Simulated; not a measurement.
# Quasiparticle gap of Ge2As4W (MoSi2N4-type monolayer), part 2 of 2

Wanted: the gap of Ge2As4W (MoSi2N4-type monolayer) with a many-body correction, and the time that it takes.

LDA, then G0W0 on it, plane waves, PAW. Known limits of the many-body steps: finite bands, screening cutoff and k mesh; no spin-orbit coupling in G0W0; screening cutoff under 40 eV in some runs; crude mesh.

So far. Step 2 (Bands along the symmetry lines): Over mesh and path the gap is 0.447 eV, direct, at k = (0.333, 0.333, 0.000). The program's warnings for this run: xc potential rough in thin density. Step 3 (G0W0 on the 6×6×1 mesh): Over 6 of 7 irreducible mesh points the G0W0 gap is 0.580 eV, direct, at k = (0.333, 0.333, 0.000). The LDA gap of this run on the mesh is 0.447 eV. The two states that bound the G0W0 gap lie that far apart at the start, so the correction of the gap is 0.580 − 0.447 = +0.133 eV.

In doubt: masses and optical values from hybrid runs of this build are listed as unsure (in some of the runs), which bears on the screening that GW takes from such a start.

### 4. Spin-orbit coupling

This run has two-component orbitals with spin-orbit coupling.

This step: DFT, LDA with spin-orbit coupling, plane waves, PAW; PAW set soft_1.

Input file input.yaml:

```yaml
crystal:
  lattice:
    - [3.6098771035, 0.0, 0.0]
    - [-1.8049385518, 3.1262452762, 0.0]
    - [0.0, 0.0, 43.2]
  atoms:
    - { symbol: W, position: [0.0, 0.0, 0.5] }
    - { symbol: As, position: [0.3333333333, 0.6666666667, 0.5335697027] }
    - { symbol: As, position: [0.3333333333, 0.6666666667, 0.4664302973] }
    - { symbol: Ge, position: [0.3333333333, 0.6666666667, 0.5889312921] }
    - { symbol: Ge, position: [0.3333333333, 0.6666666667, 0.4110687079] }
    - { symbol: As, position: [0.6666666667, 0.3333333333, 0.6157689906] }
    - { symbol: As, position: [0.6666666667, 0.3333333333, 0.3842310094] }
  periodic: [true, true, false]
kpoints:
  mp_grid: { grid: [9, 9, 1] }
  band_path:
    path:
      - [0, 0, 0]
      - [0.5, 0, 0]
      - [0.3333333333333, 0.3333333333333, 0]
      - [0, 0, 0]
    npoints: 10
hamiltonian:
  xc: lda
  pseudopotentials: { kind: paw_fr, paw: { folder: soft_1 }, xc_functional: pbe }
scf:
  occupations: { method: fermi_dirac, width: 0.02 }
  n_extra_bands: 12
magnetization:
  noncollinear: true
  spin_orbit: true
output:
  eigenvalues: true
```

Started as:

```
$ dft run input.yaml --threads 8 --pin off --max-ram 17510MiB --backend cpu --events-out ev --progress --plain --runs-dir out
```

Numbers of over 12 decimals in the logs are rounded to 6 here.

The program printed:

```text
[...]
non-collinear run that drives no moment, with spin-orbit: no starting moment large enough to seed its density (crystal.atoms[].spin), no starting occupations that ask for one, no magnetisation constraint and no magnetic field, so the semilocal B_xc is pinned to zero
Crystal: 7 atoms, lattice volume = 487.528 Å³
Basis set: ecut = 420 eV, 9409 PW (Γ)
Bands: 114, of which v1, the nominal top of the filled ones, is band 102 counted from 1 (101 counted from 0)
Symmetry: 12 space group operations + 12 with time reversal
[...]
k-points: 12 of 81 (time reversal used)
Projection manifold: j_resolved (fully-relativistic pseudo-atomic orbitals)
[...]
SCF iter   1: F=—  HF=-37681.433460 eV  |F-HF|=—  |Δ(HF+E_count)|=         —  Δρ=2.01e-2  dr2=3.23e0  dr2_m=0.00e0 (ungated)  ethr=3.10e-3  |M|=0.00e0 ∫|m|=0.00e0 μB  |m|>n=0.0e0 m-floor=0.0e0 τ_xc=0.0e0  β_m=1.00  ⟨swp⟩=9.8  Hψ=7863  notcnv=0
[...]
spin=Noncollinear: LDOS preconditioning applied to the charge; magnetization (m_x, m_y, m_z) channels mix plain (no charge-response kernel on spin).
SCF iter   2: F=—  HF=-37681.358171 eV  |F-HF|=—  |Δ(HF+E_count)|=   7.53e-2  Δρ=1.14e-2  dr2=5.32e0  dr2_m=0.00e0 (ungated)  ethr=3.10e-3  |M|=0.00e0 ∫|m|=0.00e0 μB  |m|>n=0.0e0 m-floor=0.0e0 τ_xc=0.0e0  β_m=0.79  ⟨swp⟩=4.6  Hψ=3322  notcnv=0  defer=78
[...]
SCF iter   9: F=-37680.627079 eV  HF=-37680.627079 eV  |F-HF|=1.56e-8  |Δ(HF+E_count)|=   4.07e-7  Δρ=3.69e-6  dr2=9.71e-8  dr2_m=0.00e0 (ungated)  ethr=9.80e-11  |M|=0.00e0 ∫|m|=0.00e0 μB  |m|>n=0.0e0 m-floor=0.0e0 τ_xc=0.0e0  ⟨swp⟩=14.7  Hψ=8213  notcnv=0
SCF 1 converged in 9 iterations: F = -37680.627079 eV  dr2 = 9.71e-8
[...]
SCF converged after 9 iterations
Magnetization: |M| = 0.0000 μB,  M = (+0.0000, +0.0000, +0.0000) μB
Absolute magnetization: 0.0000 μB (∫|m|)
  site 0: m = (+0.0000, +0.0000, +0.0000) μB, |m| = 0.0000 μB  (R = 1.05 Å)
  site 1: m = (+0.0000, +0.0000, +0.0000) μB, |m| = 0.0000 μB  (R = 0.99 Å)
  site 2: m = (+0.0000, +0.0000, +0.0000) μB, |m| = 0.0000 μB  (R = 0.99 Å)
  site 3: m = (+0.0000, +0.0000, +0.0000) μB, |m| = 0.0000 μB  (R = 0.98 Å)
  site 4: m = (+0.0000, +0.0000, +0.0000) μB, |m| = 0.0000 μB  (R = 0.98 Å)
  site 5: m = (+0.0000, +0.0000, +0.0000) μB, |m| = 0.0000 μB  (R = 0.98 Å)
  site 6: m = (+0.0000, +0.0000, +0.0000) μB, |m| = 0.0000 μB  (R = 0.98 Å)
Free energy (F): -37680.627079 eV
[...]
Internal energy: -37680.626987 eV  (E = F + TS)
E sigma→0 (E₀):  -37680.627033 eV
Entropy (-TS):   -0.000092 eV (-0.013 meV/atom)
Fermi energy:    -4.728605 eV
[...]
--- Band table (eV; the first three rows and the last of 12) ---
  k-point 0: bands = [... 98 lower, -5.2314, -5.2314, -5.1126, -5.1126, -3.0114, -3.0114, -2.9986, -2.9986, ... 8 higher]
  k-point 1: bands = [... 98 lower, -5.6897, -5.6897, -5.1856, -5.1856, -2.8351, -2.8351, -2.6687, -2.6687, ... 8 higher]
  k-point 2: bands = [... 98 lower, -6.0941, -6.0941, -5.5783, -5.5783, -3.3062, -3.3062, -3.0643, -3.0643, ... 8 higher]
  k-point 11: bands = [... 98 lower, -6.9196, -6.8686, -5.3195, -4.8089, -4.6440, -4.6147, -4.3862, -4.1460, ... 8 higher]
```

Run time: 1.9 min. Hardware: 8 threads of Arm Neoverse V2, shared host; peak memory 7.2 GiB.

Numbers from this step:

```
filled bands                    : 102
gap                             : 0.1649 eV
valence top at                  : K
conduction bottom at            : K
least direct gap                : 0.1649 eV
cell height                     : 43.20 Å
thickness between outer atoms   : 10.00 Å
ionisation potential (top face) : 4.809 eV
electron affinity (top face)    : 4.644 eV
```

Over mesh and path the gap is 0.165 eV, direct, at k = (0.333, 0.333, 0.000). LDA+SOC against LDA: 0.165 − 0.447 = −0.282 eV. The runs also differ in mesh (6×6×1 and 9×9×1), so how much of this comes from spin-orbit coupling alone is not known.

### 5. Side by side

Each gap is the least one over the points named; times are wall times on shared hosts, not benchmarks. A G0W0 time includes the run's own self-consistent start. Rows marked * are further runs, not shown as steps, whose inputs differ from the G0W0 step on the same start in the columns given; solver thresholds can differ too. Rows marked ? have an edge level that the program doubts.

| level | mesh | files, cutoff | bands summed, screening | points | gap (eV) | valence top | conduction bottom | least direct gap (eV) | time |
| --- | --- | --- | --- | --- | --- | --- | --- | --- | --- |
| LDA | 6×6×1 | soft_1 PAW, 420 eV | - | mesh and path | 0.447 | (0.333, 0.333, 0.000) | (0.333, 0.333, 0.000) | 0.447 | 9.8 s |
| LDA+SOC | 9×9×1 | soft_1 PAW, 420 eV | - | mesh and path | 0.165 | (0.333, 0.333, 0.000) | (0.333, 0.333, 0.000) | 0.165 | 1.9 min |
| G0W0@LDA*? | 6×6×1 | soft_1 PAW, 420 eV | 146, 19.5 eV | 5 of 7 irreducible mesh points | 0.744 | (0.333, 0.333, 0.000) | (0.333, 0.333, 0.000) | 0.744 | 45 s |
| G0W0@LDA*? | 6×6×1 | soft_1 PAW, 420 eV | 320, 39 eV | 5 of 7 irreducible mesh points | 0.794 | (0.333, 0.333, 0.000) | (0.333, 0.333, 0.000) | 0.794 | 2.1 min |
| G0W0@LDA? | 6×6×1 | soft_1 PAW, 420 eV | 631, 65 eV | 6 of 7 irreducible mesh points | 0.580 | (0.333, 0.333, 0.000) | (0.333, 0.333, 0.000) | 0.580 | 10 min |
| G0W0@LDA*? | 3×3×1 | soft_1 PAW, 420 eV | 320, 39 eV | all 3 irreducible mesh points | 0.208 | (0.333, 0.333, 0.000) | (0.333, 0.333, 0.000) | 0.208 | 33 s |

### 6. Results

```json
{"LDA gap over mesh and path": "0.447 eV, direct, at k = (0.333, 0.333, 0.000)", "G0W0@LDA gap over 6 of 7 irreducible mesh points": "0.580 eV, direct, at k = (0.333, 0.333, 0.000)", "LDA+SOC gap over mesh and path": "0.165 eV", "GW settings": "6×6×1 mesh, 580 empty bands, screening to 65 eV, PAW set soft_1 files", "known limits": "finite bands, screening cutoff and k mesh; no spin-orbit coupling in G0W0; screening cutoff under 40 eV in some runs; crude mesh"}
```

Over 6 of 7 irreducible mesh points the G0W0 gap is 0.580 eV, direct, at k = (0.333, 0.333, 0.000). The LDA gap of this run on the mesh is 0.447 eV. The two states that bound the G0W0 gap lie that far apart at the start, so the correction of the gap is 0.580 − 0.447 = +0.133 eV. The valence state moves by −4.692 − (−5.055) = +0.363 eV and the conduction state by −4.112 − (−4.609) = +0.497 eV, on the run's own scale; how far single levels stand from their limit in bands is not shown. Both edges that LDA shows over mesh and path lie at k points where levels were corrected. Levels at other points were not corrected, so a lower G0W0 gap elsewhere in the zone is not ruled out. From 146 bands and 19.5 eV to 631 bands and 65 eV the gap moves by 0.580 − 0.744 = −0.164 eV (rung by rung 0.744, 0.794, 0.580 eV); bands and screening cutoff rise together, so their parts are not told apart. An edge row is in doubt in the runs with 146, 320 and 631 bands, so no limit is drawn and it is not known. With the 3×3×1 mesh in place of the 6×6×1 mesh and all else as in the G0W0@LDA row with 320 bands, the gap differs by 0.208 − 0.794 = −0.586 eV, and that of the start by 0.388 − 0.447 = −0.059 eV. The program doubts an edge level of G0W0@LDA with 320 bands (3×3×1, soft_1 PAW). The program doubts an edge level of G0W0@LDA with 320 bands (6×6×1, soft_1 PAW). G0W0 on other starts in this series, not shown as steps and not all at these settings: 0.743 eV on HSE06 (6×6×1, soft_1 PAW, 320 bands, 39 eV). The program doubts an edge level of G0W0@HSE06 with 320 bands (6×6×1, soft_1 PAW). LDA+SOC against LDA: 0.165 − 0.447 = −0.282 eV. The runs also differ in mesh (6×6×1 and 9×9×1), so how much of this comes from spin-orbit coupling alone is not known. What spin-orbit coupling does to the G0W0 levels was not computed, so no sum with the G0W0 gap is formed. For the G0W0 step: the program's warnings for this run: metallic iterate. The program marks 12 of the 24 corrected levels as in doubt (energies apart, Σc rises), among them the conduction bottom. For the further run with 146 bands on the 6×6×1 mesh, the program warns: metallic iterate. For the further run with 320 bands on the 6×6×1 mesh, the program warns: metallic iterate. For the further run with 320 bands on the 3×3×1 mesh, the program warns: metallic iterate. The G0W0 runs are scalar-relativistic. G0W0 is shown with one set of atomic data (soft_1 PAW), so the error from the files is not known here. A screening cutoff under 40 eV is crude: G0W0@LDA with 146 bands at 19.5 eV and G0W0@LDA with 320 bands at 39 eV. The 3×3×1 mesh is crude for this cell: the images of its supercell lie only 11 Å apart.

[Paths, hosts, dates, memory and timing lines, banners, echoed tables and standing remarks are left out of the program output.]

[Logs are printed without paths, hosts, clocks, repeated set-up lines and the standing remarks that a program may print on its own settings, such as how far it seeks lower states.]

[Runs of the session that timed out or met a known fault of the program may be left out.]

[Cells called generated may have been cut or substituted from an entry of the Crystallography Open Database or the Materials Project.]

[Hosts, paths, dates, database ids (printed as entryN), source tags and the programs' standing remarks are cut or masked in the printed files.]
